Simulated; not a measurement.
# What other settings do to the phonons of ZnH2 (model cell, started as CdI2 type)

Aim: a phonon run on ZnH2 (model cell, started as CdI2 type) at the usual settings, then tests of other inputs against it.

Main program and level: unnamed code; DFT PBEsol, scalar-relativistic, plane waves, PAW.

The structure was built from a prototype and need not be the compound's stable phase.

### 1. Starting point

Symmetry: P-3m1, No. 164, trigonal system. Conventional cell: a = 2.737 Å, b = 2.737 Å, c = 4.312 Å, α = 90.00°, β = 90.00°, γ = 120.00°. Zn has 6 H at 1.86 Å nearest. Nearest to H lie 3 Zn at 1.86 Å. Farther neighbours are not listed.

### 2. Zone-centre response

The cell comes from relaxations at this level that are not shown. The zone centre comes first: it holds the modes that light can see, as far as symmetry allows. The response to a homogeneous field gives the Born charges and the dielectric tensor, and its change with displacement the Raman tensors.

File input.yaml:

```yaml
crystal:
  lattice:
    - [2.7370947116, 0.0, 0.0]
    - [-1.3685473558, 2.3703935528, 0.0]
    - [0.0, 0.0, 4.3124488897]
  atoms:
    - { symbol: Zn, position: [0.0, 0.0, 0.0] }
    - { symbol: H, position: [0.3333333333, 0.6666666667, 0.2281829056] }
    - { symbol: H, position: [0.6666666667, 0.3333333333, 0.7718170944] }
kpoints:
  mp_grid: { grid: [12, 12, 6] }
hamiltonian:
  xc: pbesol
scf:
  occupations: { method: fixed }
output:
  eigenvalues: true
phonons:
  method: dfpt
  dielectric: true
  rigid_motions: translations
  raman: true
```

Started as:

```bash
$ dft run input.yaml --threads 4 --pin off --max-ram 7168MiB --backend cpu --events-out ev --progress --plain --runs-dir out
```

Numbers of over 12 decimals in the logs are rounded to 6 here.

Log:

```text
Engine: dft, aarch64-unknown-linux-gnu
Pseudopotentials: kind: paw
Pseudopotential: Zn, paw, valence charge 12, recommended cutoff 420 eV (normal), Zn.paw
Pseudopotential: H, paw, valence charge 1, recommended cutoff 420 eV (normal), H.paw
Functional definition: PBEsol
  exchange = pbesol_x
  correlation = pbesol_c
Crystal: 3 atoms, lattice volume = 27.979 Å³
Basis set: ecut = 420 eV, 537 PW (Γ), exchange–correlation on 40×40×60 points (8 copies of the dense FFT grid, shifted against one another)
Bands: 11, of which v1, the nominal top of the filled ones, is band 7 counted from 1 (6 counted from 0)
Symmetry: 12 space group operations
k-points: 242 of 864 (irreducible under 2 space group operations, time reversal used)
Non-local potential: Zn, projectors of the file, l = 0: 2, l = 1: 2, l = 2: 3, l = 3: 1
Non-local potential: H, projectors of the file, l = 0: 2, l = 1: 1
PAW form: soft (Blöchl's): semilocal exchange-correlation on the pseudo side does not see the compensation charge
PAW frozen core: Zn, regenerated for the run's functional, and the local potential with it (the file was generated under x = pbe(κ = 0.804, μ = 0.219515), c = pbe(β = 0.066725))
PAW one-centre angular grid: Zn, 590 points (default); XC on 64 Gauss nodes
PAW one-centre angular grid: H, 110 points (default); XC on 64 Gauss nodes
Initial density: superposition of atomic densities (neutral atoms: chi_scale 0, normalization atom), corrected by the library's trained network
Initial wavefunctions: pseudopotential atomic-orbital guess
Functional: x = pbesol(κ = 0.804, μ = 0.123457), c = pbesol(β = 0.046)
SCF iter   1: F=—  HF=-3311.408251 eV  |F-HF|=—  |Δ(HF+E_count)|=         —  Δρ=9.77e-3  dr2=1.35e-2  ethr=1.77e-3  ⟨swp⟩=4.8  Hψ=13674  notcnv=0  defer=469
preconditioner: auto → none  [insulator: Δε(μ)=1.730 eV  Ē_g=13.840 eV  n_scr=2 (ndim 8)  ℏωp=26.3 eV  f_vac=0.016  ε∞_Penn≈4.6]
SCF iter   2: F=—  HF=-3311.404699 eV  |F-HF|=—  |Δ(HF+E_count)|=   3.55e-3  Δρ=2.71e-3  dr2=1.42e-3  ethr=9.62e-5  ⟨swp⟩=2.2  Hψ=6495  notcnv=0  defer=474
SCF iter   3: F=—  HF=-3311.404253 eV  |F-HF|=—  |Δ(HF+E_count)|=   4.46e-4  Δρ=2.30e-3  dr2=7.82e-4  ethr=1.01e-5  ⟨swp⟩=2.2  Hψ=4888  notcnv=0  defer=480
SCF iter   4: F=—  HF=-3311.404009 eV  |F-HF|=—  |Δ(HF+E_count)|=   2.44e-4  Δρ=2.04e-4  dr2=5.91e-6  ethr=5.58e-6  ⟨swp⟩=2.0  Hψ=4742  notcnv=0  defer=478
SCF iter   5: F=—  HF=-3311.404011 eV  |F-HF|=—  |Δ(HF+E_count)|=   2.00e-6  Δρ=3.94e-5  dr2=2.53e-7  ethr=4.22e-8  ⟨swp⟩=2.0  Hψ=4356  notcnv=0  defer=2
SCF iter   6: F=—  HF=-3311.404011 eV  |F-HF|=—  |Δ(HF+E_count)|=   2.39e-7  Δρ=4.23e-6  dr2=4.30e-9  ethr=1.81e-9  ⟨swp⟩=2.6  Hψ=4356  notcnv=0
SCF iter   7: F=—  HF=-3311.404011 eV  |F-HF|=—  |Δ(HF+E_count)|=   3.51e-9  Δρ=6.77e-7  dr2=1.08e-10  ethr=3.07e-11  ⟨swp⟩=2.0  Hψ=4355  notcnv=0
SCF iter   8: F=-3311.404011 eV  HF=-3311.404011 eV  |F-HF|=9.09e-13  |Δ(HF+E_count)|=  2.46e-11  Δρ=3.41e-8  dr2=2.52e-13  ethr=1.00e-12  ⟨swp⟩=6.9  Hψ=14506  notcnv=0
SCF 1 converged in 8 iterations: F = -3311.404011 eV  dr2 = 2.52e-13
  greatest PAW one-centre occupation: 0.986 electrons in one spin orbital (limit 2), on the Zn atom at site 0 (counted from 0), in its partial waves of l = 2
DFPT response loops at Γ: preconditioner auto → none (the input reference at scf.mixing.eps_inf says where Resta's filter doesn't serve); β = 0.50; Broyden in place of MSR1
── the response to a field inside a basis, on 16×16×10 k-points: an SCF that follows is theirs, and a resumed run solves both again ──
Bands: 8, of which v1, the nominal top of the filled ones, is band 7 counted from 1 (6 counted from 0)
k-points: 680
Initial density: handed on by an earlier stage of this run
Initial wavefunctions: pseudopotential atomic-orbital guess (no wavefunctions were taken with the density)
Eigensolver: Dense (680 Hₖ)
SCF iter   1: F=—  HF=-3311.406070 eV  |F-HF|=—  |Δ(HF+E_count)|=         —  Δρ=3.99e-4  dr2=9.09e-6  ethr=1.00e-1
preconditioner: auto → none  [insulator: Δε(μ)=1.828 eV  Ē_g=10.323 eV  n_scr=2 (ndim 8)  ℏωp=26.3 eV  f_vac=0.018  ε∞_Penn≈7.5]
SCF iter   2: F=—  HF=-3311.406075 eV  |F-HF|=—  |Δ(HF+E_count)|=   4.69e-6  Δρ=3.15e-4  dr2=1.04e-5  ethr=6.50e-8
SCF iter   3: F=—  HF=-3311.406079 eV  |F-HF|=—  |Δ(HF+E_count)|=   4.20e-6  Δρ=1.46e-4  dr2=3.84e-6  ethr=6.50e-8
SCF iter   4: F=—  HF=-3311.406076 eV  |F-HF|=—  |Δ(HF+E_count)|=   2.50e-6  Δρ=1.27e-5  dr2=9.46e-9  ethr=2.75e-8
SCF iter   5: F=—  HF=-3311.406076 eV  |F-HF|=—  |Δ(HF+E_count)|=   1.39e-8  Δρ=3.49e-6  dr2=8.21e-10  ethr=6.76e-11
SCF iter   6: F=-3311.406076 eV  HF=-3311.406076 eV  |F-HF|=2.73e-12  |Δ(HF+E_count)|=   1.36e-9  Δρ=6.98e-8  dr2=8.20e-13  ethr=5.87e-12
SCF 1 converged in 6 iterations: F = -3311.406076 eV  dr2 = 8.20e-13
  greatest PAW one-centre occupation: 0.985 electrons in one spin orbital (limit 2), on the Zn atom at site 0 (counted from 0), in its partial waves of l = 2
DFPT response loops at Γ: mixed as the last ones told, above
DFPT response loops at Γ: mixed as the last ones told, above
SCF converged after 8 iterations
Free energy (F): -3311.404011 eV
Harris-Foulkes:  -3311.404011 eV  (|F-HF|=9.09e-13)
Internal energy: -3311.404011 eV  (E = F + TS)
E sigma→0 (E₀):  -3311.404011 eV
Fermi energy:    4.302212 eV
--- Per-component energies (eV) ---
  E_band       = -21.034494
  E_kinetic    = 157.266085
  E_local      = -2102.178340  (includes V_loc(G=0)·N_el)
  E_nonlocal   = 617.686869
  E_hartree    = 888.961971
  E_xc         = -153.120502
  E_vxc        = -75.274824  (∫ρ·V_xc dr)
  E_paw        = -1791.342803  (= ΣΔE_a)
  E_vpaw       = -396.455600  (= ΣTr[D̂ρ^β])
  E_aug_tail   = -0.002630  (compensation charges beyond the density's cutoff)
  E_ewald      = -929.472017
  E_core_change = 0.797355  (= ΣΔE_core)
  E_smearing   = -0.000000  (= −TS)
  E_closure    = 0.000000  (closes the sum)
  Σ components = -3311.404011   (vs F -3311.404011, Δ=0.00e0)
--- Band table (eV; the first three rows and the last of 242) ---
  k-point 0: bands = [... 3 lower, -2.3100, -1.8555, -1.8555, 0.9784, 8.2918, 18.0669, 19.3689, 21.9201]
  k-point 1: bands = [... 3 lower, -2.3054, -1.8561, -1.8561, 0.4576, 9.2473, 17.9686, 19.1346, 22.0175]
  k-point 2: bands = [... 3 lower, -2.1941, -1.8574, -1.8574, -0.4871, 11.5037, 16.8106, 19.0795, 22.2312]
  k-point 241: bands = [... 3 lower, -2.1165, -1.8553, 0.3369, 3.6456, 8.3489, 8.5495, 11.6085, 12.9214]
--- Phonons (Γ-DFPT): 4 representative perturbations + reference, on 242 of 864 k-points (Σ response iterations 15) ---
  k mesh reduced under 2 symmetry operations, with k and −k counted as one. Each operation leaves every solved perturbation unchanged. A smaller set is not considered because the run solves the response to a homogeneous field
  ASR residual: 6.317e-6 → 0.000e0 eV/Å²; symmetrization residual: 3.146e-7 eV/Å²
  ASR residual per site (eV/Å²): 6.32e-6 8.19e-7 8.19e-7
  Γ frequencies (cm⁻¹): 0.00 0.00 0.00 417.03 417.03 932.82 989.34 989.34 1139.00
  ε∞ (high-frequency dielectric tensor):
        9.077849    -0.000000     0.000000
        0.000000     9.077849     0.000000
        0.000000     0.000000     3.833001
  ε⁰ (static dielectric tensor: ions relaxed, cell fixed):
       40.835492    -0.000000     0.000000
       -0.000000    40.835492    -0.000000
        0.000000    -0.000000     4.362008
  ε⁰ − ε∞ (ionic part):
       31.757643    -0.000000     0.000000
       -0.000000    31.757643    -0.000000
        0.000000    -0.000000     0.529007
  softest optical mode at Γ: 417.03 cm⁻¹; the repairs (sum rule, projections) moved no ω² at Γ by more than (0.99 cm⁻¹)²
  Born effective charges Z* (e; rows j = field, columns β = displacement):
    site 0:
         2.47827    0.00000    0.00000
         0.00000    2.47827    0.00000
        -0.00000    0.00000    0.71546
    site 1:
        -1.23913    0.00000    0.00000
        -0.00000   -1.23913   -0.00000
        -0.00000   -0.00000   -0.35773
    site 2:
        -1.23913    0.00000    0.00000
        -0.00000   -1.23913   -0.00000
         0.00000   -0.00000   -0.35773
  Z* charge neutrality: 1.683e-3 e pre-enforcement
  solved inside a basis spanned on kpoints, on 16×16×10 k-points transformed towards the longest dipole: ε∞ is read to err by 2.7e-2, Z* by 1.4e-2 e (field_mesh: kpoints solves on kpoints); Z* is corrected for what the basis lacks
  Raman tensors (in the event stream and the table raman_tensors.tsv): an entry may err by 4.6e-2 Å², one of the second-order susceptibility by 1.0e-19 pm/V (basis, points and sum rule); their sum over the sites missed zero by 1.776e-15 Å² ahead of its enforcement
  optical modes at Γ without the LO–TO term, one row a degenerate level:
      ω (cm⁻¹)  modes    IR ((D/Å)²/amu)  static Raman (Å⁴/amu)  depolarisation
        417.03      2           144.9065                 0.0000               —
        932.82      1             6.0386                 0.0000               —
        989.34      2             0.0000              2792.7526           0.750
       1139.00      1             0.0000               688.6780           0.142
  optical modes at Γ + LO–TO along q̂ = [1.0000, 0.0000, 0.0000]:
      ω (cm⁻¹)  modes    IR ((D/Å)²/amu)  static Raman (Å⁴/amu)  depolarisation
        417.03      1            72.4532                 0.0000               —
        884.49      1            72.4532                 0.0000               —
        932.82      1             6.0386                 0.0000               —
        989.34      2             0.0000              2792.7526           0.750
       1139.00      1             0.0000               688.6780           0.142
  optical modes at Γ + LO–TO along q̂ = [0.0000, 1.0000, 0.0000]:
      ω (cm⁻¹)  modes    IR ((D/Å)²/amu)  static Raman (Å⁴/amu)  depolarisation
        417.03      1            72.4532                 0.0000               —
        884.49      1            72.4532                 0.0000               —
        932.82      1             6.0386                 0.0000               —
        989.34      2             0.0000              2792.7526           0.750
       1139.00      1             0.0000               688.6780           0.142
  optical modes at Γ + LO–TO along q̂ = [0.0000, 0.0000, 1.0000]:
      ω (cm⁻¹)  modes    IR ((D/Å)²/amu)  static Raman (Å⁴/amu)  depolarisation
        417.03      2           144.9065                 0.0000               —
        989.34      2             0.0000              2792.7526           0.750
        995.11      1             6.0386                 0.0000               —
       1139.00      1             0.0000               688.6780           0.142
```

Wall time 8 min (4 threads of Arm Neoverse N1, shared host); peak memory 2.5 GiB.

In the SCF lines HF is the Harris–Foulkes energy and dr2 the Hartree energy of the density residual, in eV; the loop may stop once dr2 is under the threshold and the program's other checks hold. Hψ counts applications of the Hamiltonian.

Numbers from this step:

- gap on the k-mesh: 1.795 eV
- volume per atom: 9.326 Å³
- sum-rule residual before enforcement: 6.32e-6 eV/Å²
- miss of the charge sum rule: 0.001683 e
- estimated error of the dielectric tensor: 0.02695
- estimated error of the Born charges: 0.01384 e
- point group: -3m
- highest optical mode at the zone centre (no LO-TO term): 1139 cm⁻¹
- lowest optical zone-centre mode: 417.0 cm⁻¹
- mean high-frequency dielectric constant: 7.330
- largest Born charge (third of the trace): 1.891 e
- mean static dielectric constant: 28.68
- top of the zone-centre spectrum with the field: 1139 cm⁻¹

Without the LO-TO term. Patterns of degenerate modes are one choice out of their space. Modes at Γ, with each element's share of the kinetic energy:

```csv
mode,frequency (cm⁻¹),symmetry,Zn %,H %
1,0.0,acoustic,97,3
2,0.0,acoustic,97,3
3,0.0,acoustic,97,3
4,417.0,Eu,3,97
5,417.0,Eu,3,97
6,932.8,A2u,3,97
7,989.3,Eg,0,100
8,989.3,Eg,0,100
9,1139.0,A1g,0,100
```

Displacements in mode 5 (417.0 cm⁻¹), the largest set to 1:
```
Zn1 -0.03  0.00  0.00
H2   1.00  0.00  0.00
H3   1.00  0.00  0.00
```

Displacements in mode 9 (1139.0 cm⁻¹), the largest set to 1:
```
Zn1  0.00  0.00  0.00
H2   0.00  0.00  1.00
H3   0.00  0.00 -1.00
```

Before it was imposed, the acoustic sum rule was missed by 6.3e-6 eV/Å² and the charge sum rule by 0.0017 e. Small misses are needed for a sound result but don't prove that mesh and cutoff are converged. The lowest optical mode is real, 417 cm⁻¹.

### 3. The dispersion

Stability and thermal properties need the whole zone. Linear response on a 3×3×2 q mesh gives force constants as far as a supercell of that size would, and the tensors from the zone-centre run are typed in so that the long-range dipole term is interpolated apart.

input.yaml, the sections that differ from step 2:

```yaml
phonons:
  method: dfpt
  qmesh: [3, 3, 2]
  temperatures: { t_max: 1000, t_step: 50 }
  qpath:
    path:
      - [[0.0, 0.0, 0.0], [0.5, 0.0, 0.0], [0.33333333, 0.33333333, 0.0], [0.0, 0.0, 0.0], [0.0, 0.0, 0.5], [0.5, 0.0, 0.5], [0.33333333, 0.33333333, 0.5], [0.0, 0.0, 0.5]]
      - [[0.5, 0.0, 0.5], [0.5, 0.0, 0.0]]
      - [[0.33333333, 0.33333333, 0.5], [0.33333333, 0.33333333, 0.0]]
    npoints: 10
  non_analytic_term:
    high_frequency_dielectric_tensor: [[9.0778, 0.0, 0.0], [0.0, 9.0778, 0.0], [0.0, 0.0, 3.833]]
    born_effective_charges:
      - { species: Zn, tensor: [[2.4783, 0.0, 0.0], [0.0, 2.4783, 0.0], [0.0, 0.0, 0.7155]] }
      - { species: H, tensor: [[-1.2391, 0.0, 0.0], [0.0, -1.2391, 0.0], [0.0, 0.0, -0.3577]] }
      - { species: H, tensor: [[-1.2391, 0.0, 0.0], [0.0, -1.2391, 0.0], [0.0, 0.0, -0.3577]] }
    source: "zone-centre run at this cell"
# crystal, kpoints, hamiltonian, scf, output: as in step 2
```

Log:

```text
Warning: phonons: the dynamical matrix that this run interpolates holds no multipole term above the dipole-dipole one, and a site of this crystal is no centre of inversion, so its interpolated transverse optical and acoustic branches and sound speeds can stay off near Gamma, and the density of states and the thermodynamics with them. What a run solves at a wave vector of phonons.qpoints, Gamma apart, where the deck admits one, is free of this, and under fd what a larger phonons.supercell samples
[...]
Crystal: 3 atoms, lattice volume = 27.979 Å³
Basis set: ecut = 420 eV, 537 PW (Γ), exchange–correlation on 40×40×60 points (8 copies of the dense FFT grid, shifted against one another)
Bands: 11, of which v1, the nominal top of the filled ones, is band 7 counted from 1 (6 counted from 0)
Symmetry: 12 space group operations
k-points: 100 of 864
[...]
SCF iter   1: F=—  HF=-3311.408250 eV  |F-HF|=—  |Δ(HF+E_count)|=         —  Δρ=9.77e-3  dr2=1.35e-2  ethr=1.77e-3  ⟨swp⟩=4.8  Hψ=5647  notcnv=0  defer=190
[...]
SCF iter   8: F=-3311.404011 eV  HF=-3311.404011 eV  |F-HF|=0.00e0  |Δ(HF+E_count)|=  2.55e-11  Δρ=3.41e-8  dr2=2.53e-13  ethr=1.00e-12  ⟨swp⟩=6.8  Hψ=5994  notcnv=0
SCF 1 converged in 8 iterations: F = -3311.404011 eV  dr2 = 2.53e-13
[...]
NSCF: frozen V_eff on 100 k-points
[...]
DFPT response loops at q = (0, 0, 0) (fractional): preconditioner auto → none (the input reference at scf.mixing.eps_inf says where Resta's filter doesn't serve); β = 0.50; Broyden in place of MSR1
[...]
WARN: phonons: 21 modes above zero would be rigid motions if what is in doubt were free, and are counted in the zero-point energy, free energy, entropy and heat capacity. With what each adds to F at 1000 K, by the weight of its row in the mesh: 5.87 cm⁻¹ (-0.000 eV; rigid weight 1.000, of which rotation 0.000), 5.87 cm⁻¹ (-0.000 eV; rigid weight 1.000, of which rotation 0.000), 9.95 cm⁻¹ (-0.000 eV; rigid weight 1.000, of which rotation 0.000), 11.32 cm⁻¹ (-0.000 eV; rigid weight 1.000, of which rotation 0.000), 11.32 cm⁻¹ (-0.000 eV; rigid weight 1.000, of which rotation 0.000), 16.03 cm⁻¹ (-0.000 eV; [rest of the remark cut]
SCF converged after 8 iterations
Free energy (F): -3311.404011 eV
[...]
Internal energy: -3311.404011 eV  (E = F + TS)
E sigma→0 (E₀):  -3311.404011 eV
Fermi energy:    4.302212 eV
[...]
--- Band table (eV; the first three rows and the last of 100) ---
  k-point 0: bands = [... 3 lower, -2.3100, -1.8555, -1.8555, 0.9784, 8.2918, 18.0669, 19.3689, 21.9201]
  k-point 1: bands = [... 3 lower, -2.3054, -1.8561, -1.8561, 0.4576, 9.2473, 17.9686, 19.1346, 22.0175]
  k-point 2: bands = [... 3 lower, -2.1941, -1.8574, -1.8574, -0.4871, 11.5037, 16.8106, 19.0795, 22.2312]
  k-point 99: bands = [... 3 lower, -2.2486, -1.8965, 2.9803, 2.9803, 6.8053, 9.8311, 9.8311, 10.0693]
--- Phonons (Γ-DFPT): 4 representative perturbations + reference (Σ response iterations 15) ---
  ASR residual: 6.341e-6 → 0.000e0 eV/Å²; symmetrization residual: 1.474e-7 eV/Å²
  ASR residual per site (eV/Å²): 6.34e-6 9.61e-7 9.61e-7
  Γ frequencies (cm⁻¹): 0.00 0.00 0.00 417.03 417.03 932.82 989.34 989.34 1139.00
--- Phonons (arbitrary-q DFPT): 6 irreducible q on the 3×3×2 mesh ---
  q = [0.0000, 0.0000, 0.0000] (star 1, of the zone-centre solve; hermiticity 4.71e-8, symmetrization 7.98e-13): -0.00 -0.00 0.00 417.03 417.03 932.82 989.34 989.34 1139.00
  q = [0.0000, 0.0000, -0.5000] (star 1, 4 solved perturbations in 684 linear systems a pass and spin channel, the states on 242 of 864 k-point pairs; hermiticity 2.71e-8, symmetrization 3.71e-13): 24.65 24.65 44.49 455.17 455.17 986.47 986.47 1006.40 1137.06
  q = [0.0000, 0.3333, 0.0000] (star 6, 6 solved perturbations on 468 of 864 k-point pairs; hermiticity 3.24e-8, symmetrization 5.31e-13): 52.67 64.32 193.09 535.94 799.84 964.83 978.04 1071.78 1115.24
[...]
sum rule: each row above includes the acoustic sum rule's correction from the zone centre's row sums; it moved no ω² by more than (0.51 cm⁻¹)²
  mesh force constants: q→R imaginary residual 0.00e0; ASR residual 6.341e-6 → 0.000e0 eV/Å²; symmetrization residual 1.776e-15 eV/Å²
  interpolated dispersion: 94 rows × 9 modes
  density of states and harmonic sums: on the 27×27×14 q-mesh, interpolated from the force constants of a 3×3×2 supercell (with the dipole–dipole term of supplied tensors)
  largest difference from the sums on the solved wave vectors: F 8.42e-2 eV, S 1.12e-4 and C_V 2.61e-5 eV/K
  zero-point energy: 0.358255 eV/cell   skipped modes (ω ≤ 0): 78, of them read as no rigid motion or as one in doubt: 75 (7.858e-2 modes/cell left out, lowest -28.13 cm⁻¹)   rigid motions above zero, counted: 21   left out of the sums: 8.76e-3 of the cell's modes: C_V's classical limit lies that fraction below 3 k_B per atom; for a crystal, a wire or a layer, F and S can be off by more, and a phonons.interpolated_qmesh denser along its periods is the remedy for the sampling
```

Elapsed: 2.3 min, on 4 threads; peak memory 0.66 GiB.

This step gave:

| Quantity | Value |
| --- | --- |
| sum-rule residual before enforcement | 6.34e-6 eV/Å² |
| lowest frequency on the path | -28.13 cm⁻¹ |
| highest frequency on the path or at a solved wavevector | 1139 cm⁻¹ |
| lowest mode on the q mesh (acoustic modes at Γ apart) | -28.13 cm⁻¹ |

Frequencies (cm⁻¹) solved at each irreducible wavevector; negative means imaginary. Frequencies by wavevector, by row:

```csv
q in reciprocal lattice units,star,mode 1,mode 2,mode 3,mode 4,mode 5,mode 6,mode 7,mode 8,mode 9
0 0 0,1,0,0,0,417,417,932.8,989.3,989.3,1139
0 0 -0.5,1,24.6,24.6,44.5,455.2,455.2,986.5,986.5,1006,1137
0 0.3333 0,6,52.7,64.3,193.1,535.9,799.8,964.8,978,1072,1115
0 0.3333 -0.5,6,62.3,63.4,189.6,544.4,789.5,958.1,968.1,1078,1120
0.3333 0.3333 0,2,-28.1,163.5,163.5,721.7,721.7,940.3,1072,1072,1123
0.3333 0.3333 -0.5,2,-21.2,163.4,163.4,689.3,689.3,934.1,1084,1084,1118
```

Symmetry leaves 6 wavevectors to solve. The lowest mode among them, the acoustic zeros apart, lies at q = (0.333, 0.333, 0) and is imaginary, 28.1i cm⁻¹, so the energy falls along it.

(Part 1 of 2 ends here.)

[Logs are printed without paths, hosts, clocks, repeated set-up lines and the standing remarks that a program may print on its own settings, such as how far it seeks lower states.]

[Hosts, paths, dates, database ids (printed as entryN), source tags and the programs' standing remarks are cut or masked in the printed files.]
